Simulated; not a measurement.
# AlP(110)/C(110) interface (114 atoms): cheaper and dearer calculations compared, part 2 of 3

Aim: see how far forces and energy of AlP(110)/C(110) interface (114 atoms) move when the settings change, and what each change costs. A setting counts as converged where the r.m.s. difference of forces stays under 1 % of the r.m.s. force.

Kohn-Sham DFT, PBE, PAW (set soft_2), plane waves.

The cell: 12 Al, 12 P and 90 C. The host structure and its lattice constant were typed by rule, without a check against the phase diagram. Beside vacuum, support functions can miss their usual error bounds without a warning. The main run has no spin polarisation.

So far. Step 3 (Support functions high): Forces differ from the reference by 0.51 meV/Å r.m.s., 0.033 % of their size, well within a tolerance of 1 %; the energy by -3.2 meV/atom. It took 7.7 min and 24 cycles; the reference's time can't be set against it, since the two runs asked for unlike analyses. The two runs also began from different starting densities, which bears on cycles and time. Step 4 (Dispersion D4): Forces differ from the reference by 34 meV/Å r.m.s., 2.2 % of their size.

## Step 5: Functional RPBE

This functional strengthens the gradient correction of exchange, which tends to weaken binding against PBE.

This step: Kohn-Sham DFT, RPBE, PAW (set soft_2), plane waves.

The input, input.yaml:

```yaml
crystal:
  lattice:
    - [10.8135, 0.0, 0.0]
    - [0.0, 7.6463, 0.0]
    - [0.0, 0.0, 22.67673]
  atoms:
    [... the 114 atom lines of step 2 ...]
kpoints:
  mp_grid: { grid: [1, 2, 1] }
hamiltonian:
  xc: rpbe
scf:
  occupations: { method: fermi_dirac, width: 0.05 }
output:
  forces: true
  populations: true
  dos:
    method: { smearing: { sigma: 0.08 } }
    de: 0.1
    projected:
      site_lists:
        Al: [Al]
        C: [C]
        P: [P]
        AlP: [0, 1, 2, 3, 4, 5, 6, 7, 8, 9, 10, 11, 12, 13, 14, 15, 16, 17, 18, 19, 20, 21, 22, 23]
  eigenvalues: true
```

The run is started by

```
$ dft run input.yaml --threads 4 --pin off --max-ram 8192MiB --backend cpu --events-out ev --progress --plain --runs-dir out
```

Numbers of over 12 decimals in the logs are rounded to 6 here.

The program printed:

```text
[...]
Crystal: 114 atoms, lattice volume = 1874.986 Å³
Basis set: ecut = 420 eV, 36583 PW (Γ), exchange–correlation on 150×108×320 points (8 copies of the dense FFT grid, shifted against one another)
Bands: 342, of which v1, the nominal top of the filled ones, is band 228 counted from 1 (227 counted from 0)
Symmetry: 1 space group operations
[...]
k-points: 2
[...]
SCF iter   1: F=—  HF=-38223.380998 eV  |F-HF|=—  |Δ(HF+E_count)|=         —  Δρ=1.86e-2  dr2=7.57e1  ethr=1.77e-3  ⟨swp⟩=8.0  Hψ=3856  notcnv=0  defer=178
[...]
SCF iter  12: F=—  HF=-38221.249516 eV  |F-HF|=—  |Δ(HF+E_count)|=   1.97e-7  Δρ=1.65e-6  dr2=1.11e-7  ethr=2.19e-11  ⟨swp⟩=30.5  Hψ=6230  notcnv=0
SCF iter  13: F=-38221.249516 eV  HF=-38221.249516 eV  |F-HF|=1.45e-9  |Δ(HF+E_count)|=   1.61e-8  Δρ=8.04e-7  dr2=1.94e-8  ethr=2.19e-11  ⟨swp⟩=5.0  Hψ=2000  notcnv=0
SCF 1 converged in 13 iterations: F = -38221.249516 eV  dr2 = 1.94e-8
[...]
SCF converged after 13 iterations
Free energy (F): -38221.249516 eV
[...]
Internal energy: -38220.994484 eV  (E = F + TS)
E sigma→0 (E₀):  -38221.122000 eV
Entropy (-TS):   -0.255032 eV (-2.237 meV/atom)
Fermi energy:    2.936337 eV
[...]
Σ components = -38221.249516   (vs F -38221.249516, Δ=0.00e0)
--- Forces (eV/Å), atoms counted from 1 ---
  atom   1  Al    -0.90947521     0.55332037     1.35346691
  atom   2  P      0.15524930    -0.03794107    -1.37519672
  atom   3  Al     0.03588398     0.27705777    -0.11032725
  atom   4  P      0.11067397    -0.65452136    -0.38647687
[...]
atom 114  C     -0.84417032    -4.26929228    -1.52484730
  max |Σ_I F_I| component: 4.61e-5 eV/Å
--- Band table (eV) ---
[...]
--- Löwdin populations: 114 sites ---
  site symbol       q [e]
     0     Al      2.4455
     1      P      5.4507
     2     Al      2.6041
[...]
113      C      4.0106
  spilling = 0.006944 (of n_electrons = 456.000000)
```

The job ended after 70 s (4 threads of Arm Neoverse V2, shared host; peak memory 6.3 GiB).

Forces differ from the reference by 50 meV/Å r.m.s., 3.2 % of their size.

## Step 6: Cutoff 600 eV

A higher cutoff tests whether the basis of the reference is converged. It goes from 420 to 600 eV.

This step: Kohn-Sham DFT, PBE, PAW (set soft_2), plane waves.

input.yaml: that of step 5 with these lines changed.

```diff
@@ -10,3 +10,3 @@
 hamiltonian:
-  xc: rpbe
+  xc: pbe
 scf:
@@ -17,3 +17,3 @@
   dos:
-    method: { smearing: { sigma: 0.08 } }
+    method: { smearing: { sigma: 0.15 } }
     de: 0.1
@@ -26 +26,3 @@
   eigenvalues: true
+basis:
+  ecutwfc: "600 eV"
```

The program printed:

```text
[...]
Crystal: 114 atoms, lattice volume = 1874.986 Å³
Basis set: ecut = 600 eV, 62643 PW (Γ), exchange–correlation on 180×128×384 points (8 copies of the dense FFT grid, shifted against one another)
Bands: 342, of which v1, the nominal top of the filled ones, is band 228 counted from 1 (227 counted from 0)
Symmetry: 1 space group operations
[...]
k-points: 2
[...]
SCF iter   1: F=—  HF=-38035.004072 eV  |F-HF|=—  |Δ(HF+E_count)|=         —  Δρ=1.83e-2  dr2=7.61e1  ethr=1.77e-3  ⟨swp⟩=8.0  Hψ=3843  notcnv=0  defer=177
[...]
SCF iter  12: F=—  HF=-38032.905914 eV  |F-HF|=—  |Δ(HF+E_count)|=   2.69e-8  Δρ=1.65e-6  dr2=1.08e-7  ethr=2.19e-11  ⟨swp⟩=35.0  Hψ=6281  notcnv=0
SCF iter  13: F=-38032.905914 eV  HF=-38032.905914 eV  |F-HF|=9.84e-9  |Δ(HF+E_count)|=   2.26e-9  Δρ=7.35e-7  dr2=1.47e-8  ethr=2.19e-11  ⟨swp⟩=5.5  Hψ=2012  notcnv=0
SCF 1 converged in 13 iterations: F = -38032.905914 eV  dr2 = 1.47e-8
[...]
SCF converged after 13 iterations
Free energy (F): -38032.905914 eV
[...]
Internal energy: -38032.652348 eV  (E = F + TS)
E sigma→0 (E₀):  -38032.779131 eV
Entropy (-TS):   -0.253566 eV (-2.224 meV/atom)
Fermi energy:    2.822374 eV
[...]
Σ components = -38032.905914   (vs F -38032.905914, Δ=0.00e0)
--- Forces (eV/Å), atoms counted from 1 ---
  atom   1  Al    -0.92023038     0.54026902     1.39739926
  atom   2  P      0.17686726    -0.04008294    -1.23793209
  atom   3  Al     0.02922693     0.27313941    -0.10142890
  atom   4  P      0.11256348    -0.63415984    -0.36318696
[...]
atom 114  C     -0.85445261    -4.29959930    -1.67460581
  max |Σ_I F_I| component: 5.02e-5 eV/Å
--- Band table (eV) ---
[...]
--- Löwdin populations: 114 sites ---
  site symbol       q [e]
     0     Al      2.4607
     1      P      5.4364
     2     Al      2.6187
[...]
113      C      4.0098
  spilling = 0.006870 (of n_electrons = 456.000000)
```

It took 2.1 min on 4 threads; peak memory 6.4 GiB.

The program notes that it cut back its work space to fit the memory limit.

Forces differ from the reference by 0.66 meV/Å r.m.s., 0.042 % of their size, well within a tolerance of 1 %; the energy by -2.9 meV/atom. It took 2.1 min and 13 cycles; the reference's time can't be set against it, since the two runs asked for unlike analyses.

## Step 7: Other settings

Changed here: basis.ecutwfc = "14.7 Ry", scf.convergence.dr2_threshold = 0.0001 and scf.lower_state_search = "light".

input.yaml: that of step 6 with these lines changed.

```diff
@@ -13,2 +13,4 @@
   occupations: { method: fermi_dirac, width: 0.05 }
+  convergence: { dr2_threshold: 0.0001 }
+  lower_state_search: light
 output:
@@ -27,2 +29,2 @@
 basis:
-  ecutwfc: "600 eV"
+  ecutwfc: "14.7 Ry"
```

The program printed:

```text
Warning: basis.ecutwfc = 200.003689 eV is below the records' recommended 420 eV, and the density's cutoff is lower with it unless basis.ecutrho_ratio is high enough to keep the records' density cutoff: compare with a run at a higher cutoff
Warning: scf.convergence.dr2_threshold = 1e-4 eV is looser than this run's default, which is 1e-7 eV or tighter. The error in the forces grows as the threshold's square root, so leave the key out unless less accurate forces are enough
[...]
Crystal: 114 atoms, lattice volume = 1874.986 Å³
Basis set: ecut = 200.003689 eV, 12081 PW (Γ), exchange–correlation on 100×72×216 points (8 copies of the dense FFT grid, shifted against one another)
Bands: 342, of which v1, the nominal top of the filled ones, is band 228 counted from 1 (227 counted from 0)
Symmetry: 1 space group operations
[...]
k-points: 2
[...]
SCF iter   1: F=—  HF=-37888.765433 eV  |F-HF|=—  |Δ(HF+E_count)|=         —  Δρ=3.92e-2  dr2=6.31e1  ethr=1.77e-3  ⟨swp⟩=7.5  Hψ=3688  notcnv=0  defer=178
[...]
SCF iter   9: F=-37883.596140 eV  HF=-37883.596133 eV  |F-HF|=6.76e-6  |Δ(HF+E_count)|=   9.34e-6  Δρ=2.68e-5  dr2=2.85e-5  ethr=2.19e-8  ⟨swp⟩=32.5  Hψ=5894  notcnv=0
SCF 1 converged in 9 iterations: F = -37883.596140 eV  dr2 = 2.85e-5
[...]
SCF converged after 9 iterations
Free energy (F): -37883.596140 eV
[...]
Internal energy: -37883.328482 eV  (E = F + TS)
E sigma→0 (E₀):  -37883.462311 eV
Entropy (-TS):   -0.267658 eV (-2.348 meV/atom)
Fermi energy:    2.982975 eV
[...]
--- Forces (eV/Å), atoms counted from 1 ---
  atom   1  Al    -0.85856600     0.60361602     1.28143408
  atom   2  P      0.10852416    -0.04208671    -1.31048619
  atom   3  Al     0.04287210     0.29482645    -0.17583815
  atom   4  P      0.06382189    -0.69952025    -0.34998178
  atom   5  Al     0.97994119    -0.62677479     1.33055869
  atom   6  P      0.17051294    -0.21197956     1.62996775
  atom   7  Al    -0.68392358    -0.06087045     1.21381760
  atom   8  P      0.27638259     0.01764990    -1.17715871
  atom   9  Al     0.05981048     0.18220958    -0.12320821
  atom  10  P      0.30249143     0.17501481    -0.33656500
  atom  11  Al     1.51987410     1.08130123     0.79720087
  atom  12  P     -1.31942240     0.15375327     0.00812000
  atom  13  Al    -0.74501391    -0.17977842     1.26717755
  atom  14  P      0.29058365    -0.44605614    -1.07110445
[...]
atom 113  C      0.71538229     3.61686631     0.47982036
  atom 114  C     -0.45058551    -3.26686007    -0.38770454
  max |Σ_I F_I| component: 2.92e-4 eV/Å
--- Band table (eV) ---
[...]
--- Löwdin populations: 114 sites ---
  site symbol       q [e]
     0     Al      2.4416
     1      P      5.4509
     2     Al      2.6014
[...]
113      C      4.0128
  spilling = 0.006967 (of n_electrons = 456.000000)
```

The job ended after 25 s (4 threads; peak memory 2.3 GiB; 96 s of CPU time).

The program notes that the cutoff lies under the one recommended for these potentials and the SCF threshold is loose for forces.

Forces differ from the reference by 530 meV/Å r.m.s., 34 % of their size, far over a tolerance of 1 %; the energy by +1307 meV/atom.

## Step 8: All settings compared

Each row is set against the plane-wave reference (Kohn-Sham DFT, PBE, PAW (set soft_2), plane waves; r.m.s. force component 1.56 eV/Å). Energies are set beside the reference only for runs with its functional, potentials and electron count. Times are for 4 threads of Arm Neoverse V2, shared host. The reference's time includes the DOS and grids, which some other runs skip.

```
                                                                                                   run  Δ force, r.m.s. (meV/Å)  share of r.m.s. force (%)  Δ energy (meV/atom)  cycles     time  host memory (GiB)
                                                                                             reference                        -                          -                    -      13     78 s                6.4
                                                                                support functions high                    0.508                     0.0325                -3.22      24  7.7 min                6.7
                                                                                         dispersion D4                     34.1                       2.19                    -      13     72 s                6.3
                                                                                       functional RPBE                     50.4                       3.23                    -      13     70 s                6.3
                                                                                         cutoff 600 eV                     0.66                     0.0422                -2.88      13  2.1 min                6.4
basis.ecutwfc = "14.7 Ry", scf.convergence.dr2_threshold = 0.0001 and scf.lower_state_search = "light"                      530                       34.0                 1307       9     25 s                2.3
```

## Step 9: What the reference run shows

The comparisons rest on this run, so its electronic structure is set out here.

Neighbours are counted within 1.85 Å (C-C), 2.62 Å (C-Al), 2.23 Å (C-P), 2.77 Å (Al-P).

Length of the force by element and coordination:

```csv
element,coordination,atoms,mean length of the force (eV/Å),spread,least,most
Al,all,12,1.41,0.825,0.226,3.25
Al,3,4,1.67,0.0932,1.55,1.76
Al,4,4,0.418,0.162,0.226,0.606
Al,5,4,2.13,0.656,1.63,3.25
C,all,90,2.64,1.31,0.648,5.38
C,3,25,4.34,0.612,3.07,5.38
C,4,63,1.98,0.838,0.648,4.59
C,5,2,2.17,0.318,1.85,2.49
P,all,12,1.24,0.543,0.503,2.72
P,3,5,1.14,0.111,0.953,1.26
P,4,6,1.25,0.736,0.503,2.72
P,6,1,1.66,0,1.66,1.66
```

Löwdin charges by element and coordination (they lack the spilled electrons, 0.027 e an atom on average):

```
element  coordination  atoms  mean charge (e)  spread   least    most
     Al           all     12            0.477  0.0868   0.357   0.612
     Al             3      4            0.540  9.0e-4   0.539   0.542
     Al             4      4            0.371   0.009   0.357   0.381
     Al             5      4            0.520  0.0736   0.420   0.612
      C           all     90           -0.004   0.069  -0.243   0.057
      C             3     25          -0.0244  0.0462  -0.115  0.0274
      C             4     63           0.0089  0.0699  -0.243   0.057
      C             5      2           -0.156  0.0013  -0.157  -0.154
      P           all     12           -0.186   0.272  -0.438   0.309
      P             3      5           -0.313   0.226  -0.438   0.138
      P             4      6           -0.162   0.226  -0.321   0.241
      P             6      1            0.309       0   0.309   0.309
```

By region:

| region | atoms | mean length of the force (eV/Å) |
| --- | --- | --- |
| AlP | 24 | 1.32 |
| C | 90 | 2.64 |

Density of states as counts of states in windows of 1 eV (from the Fermi level), total and the larger projections:

```
from (eV)  to (eV)  total   C p   AlP  P p  Al p  C s
      -10       -9   18.7   9.3   5.5  0.2   1.4  3.8
       -9       -8   24.3  19.6   1.0  0.3   0.2  3.5
       -8       -7   21.3  17.1   1.6  0.7   0.3  2.4
       -7       -6   38.2  32.4   2.8  1.6   0.4  2.9
       -6       -5   42.2  29.1  10.5  5.9   1.1  2.4
       -5       -4   43.4  32.8   8.4  4.9   1.4  2.0
       -4       -3   34.6  20.7  12.9  8.4   3.3  0.9
       -3       -2   25.3  10.9  13.8  9.4   3.7  0.4
       -2       -1   24.4  11.8  11.5  8.4   2.4  0.8
       -1        0   30.2  20.5   6.8  4.9   1.3  2.3
        0        1   27.4  14.8   9.7  2.9   4.8  2.2
        1        2   11.2   6.5   3.1  1.1   1.1  1.1
        2        3    9.4   1.9   6.0  1.6   2.4  0.4
        3        4   19.9   1.3  14.0  3.1   6.6  0.7
        4        5   26.4   3.2  13.4  3.3   7.9  1.9
```

Between -22 and -10 eV lie 155 more states.

The levels nearest the highest filled one (over half full), pooled over k-points and spins:

```
level less the highest filled one (eV)  occupation
                               -0.0959        1.90
                               -0.0782        1.86
                               -0.0472        1.76
                               -0.0137        1.58
                                -0.001        1.48
                                     0        1.48
                                0.0837       0.691
                                0.0899       0.637
                                 0.138       0.303
                                 0.147        0.26
                                 0.225       0.061
                                 0.239       0.046
```

Planar average of the electrostatic potential energy along the normal, with the Fermi level as zero, after a running mean with a triangular window 4 Å wide at its base:

```csv
height (Å),potential energy (eV)
0.0,5.05
0.7,4.90
1.3,4.79
2.0,4.64
2.6,4.50
3.3,4.19
3.8,3.50
4.5,1.70
5.1,-0.13
5.8,-2.25
6.4,-3.26
7.1,-3.61
7.8,-3.72
8.4,-3.74
9.1,-3.71
9.6,-3.94
10.3,-4.78
10.9,-6.01
11.6,-8.48
12.2,-9.70
12.9,-11.22
13.5,-11.26
14.2,-11.55
14.7,-11.23
15.4,-11.03
16.2,-8.93
16.7,-6.41
17.4,-1.48
18.0,1.90
18.7,4.69
19.3,5.52
20.0,5.57
20.6,5.48
21.3,5.34
21.8,5.22
22.5,5.08
```

Electrostatic potential energy in the ca plane at fractional y = 0.002, with atoms of Al and P and C within 0.2 Å of it. With pseudopotentials it is smooth inside the atoms' cores, unlike the true potential.

Ten even steps from '0' (-48 eV) to '9' (8 eV), each cell a mean:
```
99999999999998757767999986676689986226898622
99999999999999876678999998766789984004888400
99999999999999998899999999888999987436888744
99999999999999999999999999999999998888999888
99999999999999999999999999999999999889999999
99999999999999999999999999999999888888888888
99999999999999999999887899999985247667424756
99999999999999999998621379999972016776101666
99999999999999999997300058999986358888535888
99999999999999887788400168777888789998878899
99999999999998755668765677666687678998777899
99999999999998667767899886787677678998767899
99999999999998667667999986676676468998657899
99999999999999866678999998766787678998767899
99999999999999998899999999989987678998757899
99999999999999999999999999999972027887202788
99999999999999999999999999999971027776202666
99999999999999999999999999999997678778767877
99999999999999999999887899999999999889999988
99999999999999999998621479999999999989999988
99999999999999999997200058999999998778888867
99999999999999887787400168878899985104888400
99999999999998756667755687666789985004888400
99999999999998657767899986687679997557898755
```
Columns run along c (16.0 Å, from fractional 0.00 to 0.71 of the cell; values clipped at the 3rd and 97th percentile), rows up along a (10.8 Å). Atoms in or near the plane, at fractional coordinates: Al at (0.27, 0.00), P at (0.35, 0.13), Al at (0.44, 0.00), Al at (0.26, 0.50), P at (0.35, 0.63), Al at (0.43, 0.50), C at (0.51, 0.32), C at (0.63, 0.33), C at (0.57, 0.07), C at (0.68, 0.07).

Valence density in the ca plane at fractional y = 0.002, with atoms of Al and P and C within 0.2 Å of it. It is the smooth field of the valence electrons, not physical close to the nuclei.

Ten even steps from '0' (0.0 e/Å³) to '9' (1.8 e/Å³), each cell a mean:
```
00000000000000000000000001269621137952000000
00000000000000000000000111379731248963100000
00000000000000000000000011268631136752100000
00000000000000000000000000123210012321000000
00000000000000000000000000011100011110000000
00000000000000000000000122222222222222211000
00000000000001221000001367655567765556752000
00000000000013333100001599855589985568983100
00000000000123113210001366422246642235752000
00000000001134224311001244210124321013431000
00000000001123333210001355310124421013542000
00000000000111111100002477410137631014762000
00000000000000000000002467410136631014762000
00000000000000000000011355310125421013542000
00000000000000000000001366311136531124652000
00000000000000000000002588633469964347973100
00000000000000000000002589754589976568973100
00000000000000000000001244333334433334431000
00000000000001221000000011111111111111110000
00000000000013333100000000011100011110000000
00000000000133113210000001134321124531100000
00000000001234224311001111379742248963110000
00000000001123333210001111379731248962100000
00000000000111111100001101258621136851000000
```
Columns run along c (16.0 Å, from fractional 0.12 to 0.83 of the cell), rows up along a (10.8 Å). Atoms in or near the plane, at fractional coordinates: Al at (0.27, 0.00), P at (0.35, 0.13), Al at (0.44, 0.00), Al at (0.26, 0.50), P at (0.35, 0.63), Al at (0.43, 0.50), C at (0.51, 0.32), C at (0.63, 0.33), C at (0.73, 0.32), C at (0.57, 0.07), C at (0.68, 0.07).

Forces differ by site in this geometry: C atoms with 3 neighbours bear 4.3 eV/Å on average, against 2.0 eV/Å for those with 4. Mean Löwdin charges: Al +0.48, C -0.00, P -0.19 e (they miss 0.69 % of the electrons, so they add up to more than the cell's charge). Within 0.4 eV of the Fermi level the largest share is C p (72 % of the projected weight). The potential slopes across the vacuum by 0.20 eV/Å: the slab bears a dipole, and with periodic images along the normal there is no flat vacuum level to read.

(Part 2 of 3 ends here.)

[Logs are printed without paths, hosts, clocks, repeated set-up lines and the standing remarks that a program may print on its own settings, such as how far it seeks lower states.]

[Hosts, paths, dates, database ids (printed as entryN), source tags and the programs' standing remarks are cut or masked in the printed files.]
